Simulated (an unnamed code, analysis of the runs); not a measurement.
# Scatterers in a linear Os chain, part 3 of 5

Aim: how strongly do single defects scatter electrons in this chain?

unnamed code; DFT PBE, plane waves, PAW; relaxation of a chain's period (the session's first sound run).

So far. Step 3 (The perfect wire): At the computed energy nearest the Fermi level there are 6 channels a spin, and the thermal average gives 6.00 G₀. Step 4 (Relaxation of the scattering region, 13 atoms, spin …): The largest force component on a free atom ends at 0.011 eV/Å, under the limit of 0.03. H ends nearest to Os at 1.64 Å. 4 atoms of the wire itself, hydrogen apart, moved by over 0.45 Å, up to 1.65 Å.

**5. The open system, 13 atoms, defect H placed at the side, bridge site**

This step: DFT PBE, plane waves, PAW; transmission of a junction in a chain (unnamed code).

The cell is now read as a scatterer between two semi-infinite leads, named by two sites one period apart. The scattering states in its self-consistent potential are matched to the leads' states at each energy. One point across is taken, as for a wire in vacuum.

input.yaml reads:

```yaml
crystal:
  lattice:
    - [7.5, 0.0, 0.0]
    - [0.0, 7.5, 0.0]
    - [0.0, 0.0, 26.9181297762]
  atoms:
    - { symbol: Os, position: [0.5, 0.5, 0.0] }
    - { symbol: Os, position: [0.5, 0.5, 0.083333333] }
    - { symbol: Os, position: [0.5, 0.5, 0.166666667] }
    - { symbol: Os, position: [0.5, 0.5, 0.25] }
    - { symbol: Os, position: [0.5, 0.6791502716, 0.3171311839] }
    - { symbol: Os, position: [0.5, 0.4984684154, 0.3845545445] }
    - { symbol: Os, position: [0.5, 0.6215819136, 0.4612262045] }
    - { symbol: Os, position: [0.5, 0.4395720602, 0.5245776339] }
    - { symbol: Os, position: [0.5, 0.462648797, 0.6709559737] }
    - { symbol: Os, position: [0.5, 0.5, 0.75] }
    - { symbol: Os, position: [0.5, 0.5, 0.833333333] }
    - { symbol: Os, position: [0.5, 0.5, 0.916666667] }
    - { symbol: H, position: [0.5, 0.5610767612, 0.5751232154] }
kpoints:
  mp_grid: { grid: [1, 1, 5] }
scf:
  occupations: { method: fermi_dirac, width: 0.05 }
hamiltonian:
  xc: pbe
output:
  transmission:
    e_range: [-2, 2]
    de: 0.035
    kmesh: [1, 1]
    reduced_basis: true
    leads: [[11, 0]]
  dos: { projected: true, e_range: [-4, 3] }
  write_potential: true
  write_density: true
  volumetric_format: npy
  elf: true
```

The run is started by

```bash
$ dft run input.yaml --threads 4 --pin off --max-ram 8192MiB --backend cpu --events-out ev --progress --plain --runs-dir out
```

Numbers of over 12 decimals in the logs are rounded to 6 here.

Log:

```text
[...]
Crystal: 13 atoms, lattice volume = 1514.145 Å³
Basis set: ecut = 420 eV, 29625 PW (Γ)
Bands: 116, of which v1, the nominal top of the filled ones, is band 97 counted from 1 (96 counted from 0)
Symmetry: 2 space group operations
[...]
k-points: 3 of 5 (time reversal used)
[...]
SCF iter   1: F=—  HF=-136574.068587 eV  |F-HF|=—  |Δ(HF+E_count)|=         —  Δρ=1.46e-2  dr2=2.67e1  ethr=1.77e-3  ⟨swp⟩=6.0  Hψ=1285  notcnv=0
[...]
SCF iter  13: F=-136573.511040 eV  HF=-136573.511040 eV  |F-HF|=2.80e-8  |Δ(HF+E_count)|=   2.01e-9  Δρ=1.24e-6  dr2=4.29e-8  ethr=5.18e-11  ⟨swp⟩=11.0  Hψ=806  notcnv=0
SCF 1 converged in 13 iterations: F = -136573.511040 eV  dr2 = 4.29e-8
[...]
transmission: 34 of 204 steps passed
transmission: 68 of 204 steps passed
[...]
transmission: 204 of 204 steps passed
WARN: The output density's exchange-correlation potential varies sharply where the density is thin. Do not read a vacuum level from v_tot or v_xc, or from such a field of the output density. On a cell that repeats whose density bears no net charge and no dipole along the vacuum's axis use v_es (v_loc + v_h of the components); under efield.dipole_correction with no amplitude use v_es + v_field, which holds any externa [...]
SCF converged after 13 iterations
Free energy (F): -136573.511040 eV
[...]
Internal energy: -136573.261570 eV  (E = F + TS)
E sigma→0 (E₀):  -136573.386305 eV
Entropy (-TS):   -0.249471 eV (-19.190 meV/atom)
Fermi energy:    -1.525135 eV
[...]
--- Band table (eV) ---
  k-point 0: bands = [... 93 lower, -1.7117, -1.6883, -1.5600, -1.5419, -1.4983, -1.3768, -1.3675, -1.3152, ... 15 higher]
  k-point 1: bands = [... 93 lower, -1.7049, -1.7017, -1.5724, -1.5328, -1.4649, -1.3823, -1.3599, -1.2942, ... 15 higher]
  k-point 2: bands = [... 93 lower, -1.7281, -1.6899, -1.5820, -1.5178, -1.4261, -1.3884, -1.3420, -1.2787, ... 15 higher]
--- Transmission ---
  basis      : 497 plane waves across, 34 finite elements along
  points     : 1, standing for a mesh of 1 x 1
[...]
crystal 0  : Os1, at the sites [11, 0], period 2.2432 Å, over 15.70 Å; its Hamiltonian steps by up to 35.2 meV: too much for a lead, lay more layers or, if its atoms are ordered, name the step of that order
[...]
filled         : 48.8 meV over the level at which it is neutral
    channels       : 6.000000e0 a spin
[...]
junction   : crystal 0 to crystal 0, 0.42 to 25.10 Å
    transmission   : 7.317790e-1 a spin
    error estimate : 2.824705e-4 a spin from the reduction of the transverse basis, at the most 2.557909e-3 at -1.265000 eV
    conductance    : 1.0152e14 S/m² at 300 K (1.0156e14 on every other energy)
    error estimate : 0.0 % from the energy spacing and 0.0 % from band edges of the leads and from resonances (wavevectors taken as independent; lower de), 0.0 % from the reduction of the transverse basis, 2.5 % from the steps of its leads' Hamiltonians or their offsets (lay more layers), 1.2 % from the distance to neutral
    resistance     : 8.6403e-3 Ω µm² beyond half of each lead's own
```

Wall time 41 s (4 threads of Intel Xeon Platinum 8488C (Sapphire Rapids), shared host); peak memory 2.5 GiB; 2.5 min of CPU time.

Numbers from this step:

```yaml
energy_at_zero_smearing: -136573.3863 eV
transmission_at_the_energy_nearest_the_fermi_level_one_spin: 0.7318
step_of_the_lead_s_hamiltonian: 35.2 meV
conductance_of_the_junction: 0.7370 G₀
```

Table of transmission, one spin by energy, zero at the Fermi level:

```csv
energy (eV),"transmission, one spin"
-2.00,0.263
-1.90,0.174
-1.79,0.134
-1.69,0.0869
-1.58,0.137
-1.51,0.213
-1.48,0.201
-1.37,0.136
-1.23,0.0795
-1.12,0.0888
-1.02,0.138
-0.92,0.231
-0.81,0.268
-0.70,0.320
-0.60,0.362
-0.49,0.441
-0.39,0.548
-0.28,0.658
-0.18,0.714
-0.07,0.725
-0.01,0.732
0.07,0.756
0.17,0.893
0.20,0.908
0.28,0.759
0.38,0.711
0.48,0.541
0.59,0.510
0.69,0.557
0.80,0.533
0.91,0.537
1.01,0.611
1.11,0.945
1.15,1.30
1.22,0.937
1.36,1.02
1.47,0.855
1.57,1.03
1.60,1.05
1.68,0.886
1.78,0.605
1.89,0.528
1.99,0.671
```

Open channels of the lead, one spin against energy, zero at the Fermi level:

```csv
energy (eV),"open channels of the lead, one spin"
-2.000,4
-1.895,4
-1.790,4
-1.685,4
-1.615,4
-1.510,6
-1.405,6
-1.300,6
-1.195,6
-1.090,6
-0.985,6
-0.915,6
-0.810,6
-0.705,6
-0.600,6
-0.495,6
-0.390,6
-0.285,6
-0.215,6
-0.110,6
-0.005,6
0.100,6
0.205,6
0.310,6
0.415,4
0.485,4
0.590,4
0.695,4
0.800,4
0.905,4
1.010,4
1.115,4
1.185,4
1.290,4
1.395,3
1.500,3
1.605,3
1.710,3
1.815,3
1.885,3
```

Projected DOS an atom over height of the atomic layer and energy from the Fermi level. Layers: Os Os Os Os Os Os Os Os H Os Os Os Os (hydrogen named only where alone); broadened by a Gaussian of 0.15 eV, since few k-points sample the long cell.

Ten even steps from '0' (0.01 states/eV) to '9' (4.69 states/eV), each cell a mean:
```
1112233301221
1111244301121
1222332202210
3323322203322
6544433305557
6565335509646
3453323609426
3342321706143
5443251806072
3635251605165
5556230204346
8864331205865
5442322204864
4133424103332
3233446102231
2323446102332
0101211001111
0211200001012
0121432101102
1012445301102
2102236301201
1001102100100
```
Columns: height of the atomic layer (Å) from 0 to 24.7 (not evenly spaced); rows upwards: energy from the Fermi level (eV) from -3.98 to 1.47.

ELF in the cb plane at fractional x = 0.500, with atoms of Os and H within 0.2 Å of it. It is the smooth field of the valence electrons, not physical close to the nuclei.

Ten even steps from '0' (0.00 × 1e-1) to '9' (9.97 × 1e-1), each cell a mean:
```
00001110000000001000000000000010000000000000
00111211000000112110000000000000000000000000
00122221100000122211000000000000000000000000
11123332111101123221000000000011111111111111
22256652222211234321100110000112221112222222
43366564234322566421212453100122333222233332
44465464343434656632324797301223343222234333
44456654444444645634336999411233343344333344
65344444566544566544435999511355443466633466
46433333654644444445654799412566643553643563
56323323665633444356455466212653643565643565
65222212466522343256465223112566644456533356
43211112333211221025664111112355434333334333
33211012232211110013442100012233334332334322
22210001222110000012332100011223333322223222
11100000111100000012332000001222222111111111
00000000000000000011221000000111111000000000
00000000000000000001110000000011100000000000
00000000000000000000000000000010000000000000
00000000000000000000000000000010000000000000
```
Columns run along c (16.0 Å, from fractional 0.25 to 0.85 of the cell), rows up along b (7.5 Å). Atoms in or near the plane, at fractional coordinates: Os at (0.32, 0.68), Os at (0.38, 0.50), Os at (0.46, 0.62), Os at (0.52, 0.44), Os at (0.67, 0.46), Os at (0.75, 0.50), Os at (0.83, 0.50), H at (0.58, 0.56).

Valence density in the cb plane at fractional x = 0.500, with atoms of Os and H within 0.2 Å of it. It is the smooth field of the valence electrons, not physical close to the nuclei.

Values in e/Å³, 11 rows by 16 columns, each cell a mean:
```
0.0 0.0 0.0 0.0 0.0 0.0 0.0 0.0 0.0 0.0 0.0 0.0 0.0 0.0 0.0 0.0
0.0 0.2 0.1 0.0 0.0 0.1 0.0 0.0 0.0 0.0 0.0 0.0 0.0 0.0 0.0 0.0
0.2 3.0 1.9 0.1 0.1 0.7 0.3 0.0 0.0 0.0 0.0 0.0 0.0 0.0 0.0 0.0
0.6 5.8 3.9 0.5 0.5 5.3 2.4 0.1 0.1 0.1 0.1 0.1 0.1 0.3 0.2 0.3
2.9 2.1 1.6 3.7 1.7 5.4 2.7 0.9 0.9 0.3 0.4 1.7 0.9 3.9 1.0 3.4
5.1 0.4 0.7 6.8 2.6 1.0 1.7 5.8 1.2 0.2 1.7 6.8 2.1 7.1 2.0 6.1
1.6 0.1 0.2 2.2 0.7 0.2 1.2 6.1 0.9 0.1 1.1 4.6 1.0 2.2 0.7 1.9
0.1 0.0 0.0 0.1 0.1 0.0 0.2 0.9 0.2 0.0 0.1 0.4 0.2 0.2 0.1 0.1
0.0 0.0 0.0 0.0 0.0 0.0 0.0 0.1 0.0 0.0 0.0 0.0 0.0 0.0 0.0 0.0
0.0 0.0 0.0 0.0 0.0 0.0 0.0 0.0 0.0 0.0 0.0 0.0 0.0 0.0 0.0 0.0
0.0 0.0 0.0 0.0 0.0 0.0 0.0 0.0 0.0 0.0 0.0 0.0 0.0 0.0 0.0 0.0
```
Columns run along c (16.0 Å, from fractional 0.25 to 0.85 of the cell), rows up along b (7.5 Å). Atoms in or near the plane, at fractional coordinates: Os at (0.32, 0.68), Os at (0.38, 0.50), Os at (0.46, 0.62), Os at (0.52, 0.44), Os at (0.67, 0.46), Os at (0.75, 0.50), Os at (0.83, 0.50), H at (0.58, 0.56).

Electrostatic potential energy in the cb plane at fractional x = 0.500, with atoms of Os and H within 0.2 Å of it. With pseudopotentials it is smooth inside the atoms' cores, unlike the true potential.

Ten even steps from '0' (-59 eV) to '9' (4 eV), each cell a mean:
```
99999999999999999999999999999999999999999999
99999999999999999999999999999999999999999999
99998899999999999999999999999999999999999999
99876678999999999999999999999999999999999999
99742247899998777899999999999999999999999999
98620015899987423589999999999999999999999999
88610015888885100268999999999999999988899988
56631136655674000168899768999888898754688754
02565566311265200366668427998643577410257410
00488886100047644652125668997310145200046300
01589986200158888730003799997200035200146300
24799998532478999730003799997310157532478632
78899999877789999853125899998643578877889877
99999999999999999987668999999888899999999999
99999999999999999999889999999999999999999999
99999999999999999999999999999999999999999999
99999999999999999999999999999999999999999999
99999999999999999999999999999999999999999999
99999999999999999999999999999999999999999999
99999999999999999999999999999999999999999999
```
Columns run along c (16.0 Å, from fractional 0.25 to 0.85 of the cell; values clipped at the 3rd and 97th percentile), rows up along b (7.5 Å). Atoms in or near the plane, at fractional coordinates: Os at (0.32, 0.68), Os at (0.38, 0.50), Os at (0.46, 0.62), Os at (0.52, 0.44), Os at (0.67, 0.46), Os at (0.75, 0.50), Os at (0.83, 0.50), H at (0.58, 0.56).

By hand: the program gives 1.0152 × 10^14 S/m² over the cell's cross-section of 56.25 Å² = 5.625 × 10^-19 m², so one cell conducts 5.710 × 10^-5 S. Divided by G0 = 2e²/h = 7.748 × 10^-5 S this is 0.737 G0, a resistance of 17.5 kΩ.

The conductance is 0.737 G₀, with 6 channels a spin open in the lead. The lead's Hamiltonian steps by 35.2 meV, which the program calls too much for a lead.

**6. Landauer integrals, 13 atoms**

This step: Landauer integrals over the computed T(E), interpolated linearly between its energies (analysis of the runs above).

Conductance and thermopower are moments of T(E) over the thermal window; sliding the window along E stands for a gate that leaves T(E) rigid.

This step gave:

```
conductance at 300 K, interpolated from T(E) : 0.7374 G₀
thermopower at 300 K                         : -2.871 μV/K
Lorenz number over L0                        : 1.018
```

T(E) held rigid; rough near sharp steps of T(E). Table of conductance at 300 K by shift of the leads' level:

```csv
shift of the leads' level (eV),conductance at 300 K (G₀)
-1.6,0.130
-1.4,0.155
-1.2,0.0932
-1.0,0.136
-0.8,0.275
-0.6,0.366
-0.4,0.538
-0.2,0.703
0.0,0.737
0.2,0.859
0.4,0.658
0.6,0.519
0.8,0.540
1.0,0.618
1.2,1.01
1.4,0.945
1.6,0.997
```

T(E) held rigid; rough near sharp steps of T(E). The thermopower at 300 K by shift of the leads' level:

```csv
shift of the leads' level (eV),thermopower at 300 K (μV/K)
-1.65,-34.7
-1.55,-27.6
-1.45,15.0
-1.40,21.1
-1.30,6.99
-1.20,20.9
-1.10,-22.1
-1.05,-22.6
-0.95,-35.0
-0.85,-18.5
-0.75,-11.3
-0.65,-9.63
-0.60,-11.7
-0.50,-14.5
-0.40,-14.2
-0.30,-9.96
-0.20,-4.03
-0.15,-2.07
-0.05,-1.48
0.05,-5.46
0.15,-5.99
0.20,2.98
0.30,9.93
0.40,13.2
0.50,9.17
0.60,-1.18
0.65,-4.53
0.75,1.65
0.85,-0.369
0.95,-9.82
1.05,-26.5
1.10,-28.8
1.20,4.97
1.30,-1.17
1.40,7.96
1.45,2.15
1.55,-6.00
1.65,14.9
```

The two levels move by half the bias each and T(E) is held rigid. Table of current from the zero-bias T(E) by bias:

```csv
bias (V),current from the zero-bias T(E) (μA)
0.000,0
0.100,5.73
0.200,11.5
0.300,17.5
0.400,23.6
0.500,29.5
0.600,35.1
0.700,40.3
0.800,45.1
0.900,49.5
1.000,53.5
1.100,57.2
1.200,60.7
1.300,64.1
1.400,67.4
1.500,70.8
1.600,74.1
1.700,77.1
1.800,80.1
1.900,83.0
2.000,85.8
```

By hand, Mott's formula: S = −(π²k²T/3e) d ln T/dE, and π²k²T/3e = 7.33 μV/K × eV at 300 K. The computed T is 0.725 at -0.075 eV and 0.756 at +0.065 eV, so d ln T/dE ≈ 0.298 per eV and S ≈ -2.19 μV/K, against -2.87 from the integrals.

The thermopower is -2.87 μV/K. The Lorenz ratio is 1.02, where the Wiedemann-Franz law gives 1. Moving the level by up to 0.1 eV either way gives -8.0 to -1.2 μV/K.

**7. Relaxation of the scattering region, 12 atoms, spin none, defect one Os replaced by Al**

This step: DFT PBE, plane waves, PAW; relaxation of a junction in a chain, ends held (unnamed code).

System of this step: linear Os chain, one Os replaced by Al. The cell holds 12 atoms: 11 Os and 1 Al. Its edges and angles: a = 7.500 Å, b = 7.500 Å, c = 26.504 Å, α = 90.0°, β = 90.0°, γ = 90.0°. Regions: held atoms, 7 atoms (7 Os); free atoms, 5 atoms (4 Os and 1 Al). Vacuum lies along a and b. The structure's axis is c.

5 atoms at the defect are free to relax, while 7 stay where the perfect chain has them, so that the ends still repeat as a lead.

input.yaml reads:

```yaml
crystal:
  lattice:
    - [7.5, 0.0, 0.0]
    - [0.0, 7.5, 0.0]
    - [0.0, 0.0, 26.5041297762]
  atoms:
    - { symbol: Os, position: [0.5, 0.5, 0.0] }
    - { symbol: Os, position: [0.5, 0.5, 0.084635017] }
    - { symbol: Os, position: [0.5, 0.5, 0.169270035] }
    - { symbol: Os, position: [0.5, 0.5, 0.253905052] }
    - { symbol: Os, position: [0.5, 0.5, 0.338540069] }
    - { symbol: Os, position: [0.5, 0.5, 0.423175086] }
    - { symbol: Al, position: [0.5, 0.5, 0.5] }
    - { symbol: Os, position: [0.5, 0.5, 0.576824914] }
    - { symbol: Os, position: [0.5, 0.5, 0.661459931] }
    - { symbol: Os, position: [0.5, 0.5, 0.746094948] }
    - { symbol: Os, position: [0.5, 0.5, 0.830729965] }
    - { symbol: Os, position: [0.5, 0.5, 0.915364983] }
kpoints:
  mp_grid: { grid: [1, 1, 3] }
scf:
  occupations: { method: fermi_dirac, width: 0.05 }
hamiltonian:
  xc: pbe
relax:
  constraints: [{ sites: [0, 1, 2, 3, 9, 10, 11] }]
  f_tol: 0.03
  max_steps: 40
```

Log:

```text
[...]
Crystal: 12 atoms, lattice volume = 1490.857 Å³
Basis set: ecut = 420 eV, 29217 PW (Γ), exchange–correlation on 108×108×360 points (8 copies of the dense FFT grid, shifted against one another)
Bands: 108, of which v1, the nominal top of the filled ones, is band 90 counted from 1 (89 counted from 0)
Symmetry: 16 space group operations
[...]
k-points: 2 of 3
[...]
SCF iter   1: F=—  HF=-125709.036123 eV  |F-HF|=—  |Δ(HF+E_count)|=         —  Δρ=2.06e-2  dr2=3.53e1  ethr=1.77e-3  ⟨swp⟩=7.5  Hψ=820  notcnv=0
[...]
SCF iter   9: F=-125708.238038 eV  HF=-125708.238046 eV  |F-HF|=8.15e-6  |Δ(HF+E_count)|=   2.92e-6  Δρ=1.27e-5  dr2=1.01e-5  ethr=1.26e-8  ⟨swp⟩=4.5  Hψ=661  notcnv=0
SCF 1 converged in 9 iterations: F = -125708.238038 eV  dr2 = 1.01e-5
[...]
relax step   1: F+E_penalty+E_count = -125708.23803798 eV  Δ(F+E_penalty+E_count) = +0.000e0 eV  max|allowed force component| = 7.355e0 eV/Å  Δτ_max = 0.0000 Å  (9 SCF iters, dr2 threshold 2.25e-5 eV, accepted)
[...]
SCF iter   1: F=—  HF=-125710.615425 eV  |F-HF|=—  |Δ(HF+E_count)|=         —  Δρ=1.61e-2  dr2=3.32e1  ethr=3.10e-3  ⟨swp⟩=6.0  Hψ=567  notcnv=0
[...]
SCF iter   9: F=-125709.941455 eV  HF=-125709.941456 eV  |F-HF|=1.79e-6  |Δ(HF+E_count)|=   1.35e-6  Δρ=9.59e-6  dr2=2.91e-6  ethr=5.59e-8  ⟨swp⟩=3.0  Hψ=704  notcnv=0
SCF 2 converged in 9 iterations: F = -125709.941455 eV  dr2 = 2.91e-6
relax step   2: F+E_penalty+E_count = -125709.94145470 eV  Δ(F+E_penalty+E_count) = -1.703e0 eV  max|allowed force component| = 6.867e-1 eV/Å  Δτ_max = 0.1969 Å  (9 SCF iters, dr2 threshold 1.00e-4 eV, accepted)
[...]
SCF iter   7: F=-125709.974227 eV  HF=-125709.974231 eV  |F-HF|=3.80e-6  |Δ(HF+E_count)|=   5.22e-6  Δρ=1.68e-5  dr2=6.85e-6  ethr=1.65e-8  ⟨swp⟩=4.5  Hψ=651  notcnv=0
SCF 3 converged in 7 iterations: F = -125709.974227 eV  dr2 = 6.85e-6
relax step   3: F+E_penalty+E_count = -125709.97422676 eV  Δ(F+E_penalty+E_count) = -3.277e-2 eV  max|allowed force component| = 2.760e-1 eV/Å  Δτ_max = 0.0409 Å  (7 SCF iters, dr2 threshold 2.95e-5 eV, accepted)
[...]
relax step   4: F+E_penalty+E_count = -125709.97871728 eV  Δ(F+E_penalty+E_count) = -4.491e-3 eV  max|allowed force component| = 1.184e-2 eV/Å  Δτ_max = 0.0105 Å  (7 SCF iters, dr2 threshold 4.76e-6 eV, accepted)
[...]
SCF iter   5: F=-125709.978718 eV  HF=-125709.978718 eV  |F-HF|=5.25e-8  |Δ(HF+E_count)|=   4.35e-9  Δρ=1.03e-6  dr2=5.62e-8  ethr=5.59e-11  ⟨swp⟩=3.0  Hψ=532  notcnv=0
SCF 5 converged in 5 iterations: F = -125709.978718 eV  dr2 = 5.62e-8
relax step   5: F+E_penalty+E_count = -125709.97871757 eV  Δ(F+E_penalty+E_count) = -2.883e-7 eV  max|allowed force component| = 1.196e-2 eV/Å  Δτ_max = 0.0000 Å  (5 SCF iters, accepted)
SCF converged after 5 iterations
Free energy (F): -125709.978718 eV
[...]
Internal energy: -125709.705838 eV  (E = F + TS)
E sigma→0 (E₀):  -125709.842278 eV
Entropy (-TS):   -0.272879 eV (-22.740 meV/atom)
Fermi energy:    -1.839548 eV
[...]
--- Forces (eV/Å), atoms counted from 1 ---
  atom   1  Os     0.00000000     0.00000000     0.00000000
  atom   2  Os     0.00000000     0.00000000    -0.33251656
  atom   3  Os     0.00000000     0.00000000    -1.08784632
  atom   4  Os     0.00000000     0.00000000    -1.20859935
  atom   5  Os    -0.00000000     0.00000000    -0.01195637
  atom   6  Os     0.00000000     0.00000000    -0.00659621
  atom   7  Al    -0.00000000     0.00000000     0.00000000
  atom   8  Os     0.00000000     0.00000000     0.00659621
  atom   9  Os    -0.00000000     0.00000000     0.01195637
  atom  10  Os     0.00000000     0.00000000     1.20859935
  atom  11  Os     0.00000000     0.00000000     1.08784632
  atom  12  Os     0.00000000     0.00000000     0.33251656
  max |Σ_I F_I| component: 1.11e-16 eV/Å
--- Relaxed structure (5 steps of the walk, 5 accepted, 0 SCFs on fresh bases) ---
  F+E_penalty+E_count = -125709.97871757 eV   max|allowed force component| = 1.196e-2 eV/Å
  atoms:
    - { symbol: Os, position: [0.5, 0.5, 0.0] }
    - { symbol: Os, position: [0.5, 0.5, 0.084635] }
    - { symbol: Os, position: [0.5, 0.5, 0.169270] }
    - { symbol: Os, position: [0.5, 0.5, 0.253905052] }
    - { symbol: Os, position: [0.5, 0.5, 0.333897] }
    - { symbol: Os, position: [0.5, 0.5, 0.414601] }
    - { symbol: Al, position: [0.5, 0.5, 0.500000] }
    - { symbol: Os, position: [0.5, 0.5, 0.585399] }
    - { symbol: Os, position: [0.5, 0.5, 0.666103] }
    - { symbol: Os, position: [0.5, 0.5, 0.746095] }
    - { symbol: Os, position: [0.5, 0.5, 0.830730] }
    - { symbol: Os, position: [0.5, 0.5, 0.915365] }
```

Elapsed: 18 s, on 4 threads; peak memory 1.9 GiB.

The steps of the relaxation:

```csv
step,energy less that of the first step (eV),largest force component (eV/Å)
1,0.0000,7.3548
2,-1.7034,0.6867
3,-1.7362,0.2760
4,-1.7407,0.0118
5,-1.7407,0.0120
```

The run keeps the 16 symmetry operations that it works with, so distortions that break them were not tested.

The atoms that moved most (Å):

```csv
atom,dx,dy,dz,length
Os6,0.000,0.000,-0.227,0.227
Os8,0.000,0.000,0.227,0.227
Os5,0.000,0.000,-0.123,0.123
Os9,0.000,0.000,0.123,0.123
```

This step gave:

- energy at zero smearing: -125709.8423 eV

The largest force component on a free atom ends at 0.012 eV/Å, under the limit of 0.03. Al ends nearest to Os at 2.26 Å and Os at 2.26 Å.

(Continued in part 4 of 5.)

[Logs are printed without paths, hosts, clocks, repeated set-up lines and the standing remarks that a program may print on its own settings, such as how far it seeks lower states.]

[Hosts, paths, dates, database ids (printed as entryN), source tags and the programs' standing remarks are cut or masked in the printed files.]
